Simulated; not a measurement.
Computed results, one entry a study.

```json
{"subject": "Ti2CO2 MXene bilayer (AA) in a perpendicular field", "lattice_ang": [[3.0119, -0.0, -0.0], [-1.506, 2.6084, -0.0], [0.0, 0.0, 29.2715]], "atoms": [["O", 0.3333, 0.6667, 0.3075], ["Ti", 0.6667, 0.3333, 0.3387], ["C", 0.0, 1.0, 0.3831], ["Ti", 0.3333, 0.6667, 0.4276], ["O", 0.6667, 0.3333, 0.4584], ["O", 0.3333, 0.6667, 0.5416], ["Ti", 0.6667, 0.3333, 0.5724], ["C", 1.0, 0.0, 0.6169], ["Ti", 0.3333, 0.6667, 0.6613], ["O", 0.6667, 0.3333, 0.6925]], "method": "plane-wave DFT, PBE-D3(BJ), built-in PAW (and 2 further levels or steps)", "program": "unnamed code", "settings_of_one_run": "cutoff 420 eV, 18×18×1 k-mesh, smearing width 0.05 eV, 2 layers, stack Ti2CO2 MXene bilayer (AA)", "cost": "10 runs, 6.4 min in all on 4 threads of Intel Xeon Platinum 8559C (Emerald Rapids), shared host (the runs of this entry)", "notes": "The program’s warnings: xc potential rough in thin density. Semilocal functionals give gaps that are too small, and excitons are not included. The MXene’s terminations sit over the metal atoms of its far layer; the site over carbon or nitrogen, which some compounds prefer, was not run.", "results": {"gap_without_field": "0.192 eV", "ionisation_energy_upper_face": "5.84 eV", "electron_affinity_upper_face": "5.65 eV", "equivalent_conductor_thickness_atoms_held": "11.6 Å", "equivalent_conductor_thickness_atoms_relaxed": "12.3 Å"}}
```

[Logs are printed without paths, hosts, clocks, repeated set-up lines and the standing remarks that a program may print on its own settings, such as how far it seeks lower states.]

[Hosts, paths, dates, database ids (printed as entryN), source tags and the programs' standing remarks are cut or masked in the printed files.]

[Maps of the electrostatic potential energy from the program leave out the sawtooth potential of an applied field or a dipole correction, so their vacuum need not be flat; planar profiles and work functions include it.]
